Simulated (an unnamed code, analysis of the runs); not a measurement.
# Scatterers in a linear C chain, part 3 of 3

Wanted: T(E), conductance and thermopower of the chain with each of a few defects.

unnamed code; DFT PBE, plane waves, PAW; relaxation of a chain's period (the session's first sound run).

So far, conductance of the junction (G₀): step 5 (transmission between the leads, 16 atoms, spin collinear) 1.29; step 8 (transmission, 17 atoms, spin none) 1.57; step 11 (the open system, 16 atoms, spin collinear) 0.112.

## 12. Landauer integrals, 16 atoms (run 2)

This step: Landauer integrals over the computed T(E), interpolated linearly between its energies (analysis of the runs above).

Numbers from this step:

```yaml
conductance_at_300_k_interpolated_from_t_e: 0.1123 G₀
thermopower_at_300_k: -2.63e-4 μV/K
lorenz_number_over_l0: 1.016
spin_polarisation_of_the_transmission: -2.382 %
```

T(E) held rigid; rough near sharp steps of T(E). The conductance at 300 K by shift of the leads' level:

```csv
shift of the leads' level (eV),conductance at 300 K (G₀)
-1.65,0.0146
-1.55,0.0237
-1.40,0.0531
-1.30,0.0978
-1.20,0.195
-1.10,0.424
-0.95,1.29
-0.85,1.55
-0.75,0.868
-0.65,0.456
-0.50,0.236
-0.40,0.176
-0.30,0.143
-0.15,0.119
-0.05,0.113
0.05,0.113
0.15,0.118
0.30,0.136
0.40,0.156
0.50,0.184
0.65,0.243
0.75,0.297
0.85,0.363
0.95,0.444
1.10,0.597
1.20,0.726
1.30,0.880
1.40,1.06
1.55,1.35
1.65,1.52
```

T(E) held rigid; rough near sharp steps of T(E). Table of thermopower at 300 K by shift of the leads' level:

shift of the leads' level (eV), thermopower at 300 K (μV/K) and a bar from the least value:
```
    -1.65      -34.4 #######
    -1.55      -37.5 ######
    -1.45      -41.2 #####
    -1.40      -43.4 #####
    -1.30      -48.9 ###
    -1.20      -55.8 #
    -1.10      -60.2 
    -1.05      -58.3 #
    -0.95      -37.2 ######
    -0.85       17.6 #####################
    -0.75       50.8 ##############################
    -0.65       42.3 ############################
    -0.60       35.8 ##########################
    -0.50       25.6 #######################
    -0.40       18.4 #####################
    -0.30       12.7 ####################
    -0.20        7.9 ##################
    -0.15        5.8 ##################
    -0.05        1.8 #################
     0.05       -1.7 ################
     0.15       -4.9 ###############
     0.20       -6.3 ###############
     0.30       -8.9 ##############
     0.40      -11.1 #############
     0.50      -12.7 #############
     0.60      -13.9 #############
     0.65      -14.3 ############
     0.75      -14.8 ############
     0.85      -14.8 ############
     0.95      -14.7 ############
     1.05      -14.5 ############
     1.10      -14.4 ############
     1.20      -14.2 ############
     1.30      -14.0 ############
     1.40      -13.2 #############
     1.45      -12.4 #############
     1.55      -10.0 ##############
     1.65       -7.1 ##############
```

The two levels move by half the bias each and T(E) is held rigid. Current from the zero-bias T(E) against bias:

```csv
bias (V),current from the zero-bias T(E) (μA)
0.000,0
0.100,0.872
0.200,1.75
0.300,2.66
0.400,3.60
0.500,4.58
0.600,5.63
0.700,6.75
0.800,7.98
0.900,9.34
1.000,10.9
1.100,12.6
1.200,14.6
1.300,17.1
1.400,20.1
1.500,24.1
1.600,29.3
1.700,36.1
1.800,43.8
1.900,51.0
2.000,57.1
```

The thermopower is -2.6e-4 μV/K. The Lorenz ratio is 1.02, where the Wiedemann-Franz law gives 1. Moving the level by up to 0.1 eV either way gives -3.4 to 3.7 μV/K.

## 13. The same system on other settings

This step: DFT PBE, plane waves, PAW; transmission of a junction in a chain; changed: hamiltonian.pseudopotentials = {"kind": "nc"}, basis.xc_grid = 4 (unnamed code).

System of this step: linear C chain, one C replaced by Mo. The cell holds 16 atoms: 15 C and 1 Mo. Its edges and angles: a = 7.500 Å, b = 7.500 Å, c = 21.924 Å, α = 90.0°, β = 90.0°, γ = 90.0°. Regions: held atoms, 7 atoms (7 C); free atoms, 9 atoms (8 C and 1 Mo). Vacuum lies along a and b. The structure's axis is c.

The atoms of the transmission run (one C replaced by Mo) are kept and the input is varied, to see whether the result depends on it. The ELF is not written this time.

Input file input.yaml:

```yaml
crystal:
  lattice:
    - [7.5, 0.0, 0.0]
    - [0.0, 7.5, 0.0]
    - [0.0, 0.0, 21.9242488094]
  atoms:
    - { symbol: C, position: [0.5, 0.5, 0.0] }
    - { symbol: C, position: [0.5, 0.5, 0.058497582] }
    - { symbol: C, position: [0.5, 0.5, 0.116995165] }
    - { symbol: C, position: [0.5, 0.5, 0.175492747] }
    - { symbol: C, position: [0.5, 0.5, 0.2338931385] }
    - { symbol: C, position: [0.5, 0.5, 0.291540357] }
    - { symbol: C, position: [0.5, 0.5, 0.3504413189] }
    - { symbol: C, position: [0.5, 0.5, 0.4084349271] }
    - { symbol: Mo, position: [0.5, 0.5, 0.5], spin: 1.62 }
    - { symbol: C, position: [0.5, 0.5, 0.5915650729] }
    - { symbol: C, position: [0.5, 0.5, 0.6495586811] }
    - { symbol: C, position: [0.5, 0.5, 0.708459643] }
    - { symbol: C, position: [0.5, 0.5, 0.7661068615] }
    - { symbol: C, position: [0.5, 0.5, 0.824507253] }
    - { symbol: C, position: [0.5, 0.5, 0.883004835] }
    - { symbol: C, position: [0.5, 0.5, 0.941502418] }
magnetization:
  spin_polarized: true
kpoints:
  mp_grid: { grid: [1, 1, 6] }
scf:
  occupations: { method: fermi_dirac, width: 0.05 }
hamiltonian:
  xc: pbe
  pseudopotentials: { kind: nc }
output:
  transmission:
    e_range: [-2, 2]
    de: 0.035
    kmesh: [1, 1]
    reduced_basis: true
    leads: [[15, 0]]
  dos: { projected: true, e_range: [-4, 3] }
  write_potential: true
  write_density: true
  volumetric_format: npy
basis:
  xc_grid: 4
```

Run with:

```bash
> dft run input.yaml --threads 4 --pin off --max-ram 8192MiB --backend cpu --events-out ev --progress --plain --runs-dir out
```

The job ended after 1.3 s (4 threads of Intel Xeon Platinum 8488C (Sapphire Rapids), shared host; peak memory 0.43 GiB).

The input was rejected at the start.

The program's message: “Error: memory limit exceeded: the `transmission` phase of `transmission` needs 9.84 GiB against the run's memory maximum of 8.00 GiB; largest carriers: transmission 4.81 GiB, source scf tables 3.97 Gi …”

## 14. What came out

| Item | Value |
| --- | --- |
| conductance of the perfect wire | 2.00 G₀ |
| conductance, one C replaced by Mo | 1.29 G₀ |
| thermopower, one C replaced by Mo | 0.453 μV/K |
| spin polarisation of T at the Fermi level, one C replaced by Mo | 45.2 % |
| conductance, S set into the chain | 1.57 G₀ |
| thermopower, S set into the chain | 1.27 μV/K |
| conductance, two C replaced by Hf, 2 periods apart | 0.112 G₀ |
| thermopower, two C replaced by Hf, 2 periods apart | -2.6e-4 μV/K |

What this shows: The lowest conductance comes with two C replaced by Hf, 2 periods apart (0.112 G₀) and the highest with S set into the chain (1.57 G₀). With one C replaced by Mo, 65 % of the conductance of that run's own lead (2.00 G₀) is left. With S set into the chain, 79 % of the conductance of that run's own lead (2.00 G₀) is left. With two C replaced by Hf, 2 periods apart, 6 % of the conductance of that run's own lead (2.00 G₀) is left, so it blocks most of the current. Transport is coherent and elastic here: the atoms are frozen, so scattering by vibrations plays no part. The free region is short: held atoms still bear up to 2.0 eV/Å after a relaxation, and in that cell it isn't centred on the defect. Spin-orbit coupling is left out, which matters for the bands of heavy atoms. No search over magnetic orders was made; another may lie lower. In 2 runs the program finds the step of the lead's Hamiltonian too large, so longer leads may change the transmission. One term of the program's error estimate for a conductance, of a junction or of the perfect wire, reaches 22 % in this session. The lead's cell of one atom keeps the chain straight and evenly spaced; a zigzag or dimerised form may lie lower.

[Logs are printed without paths, hosts, clocks, repeated set-up lines and the standing remarks that a program may print on its own settings, such as how far it seeks lower states.]

[Hosts, paths, dates, database ids (printed as entryN), source tags and the programs' standing remarks are cut or masked in the printed files.]
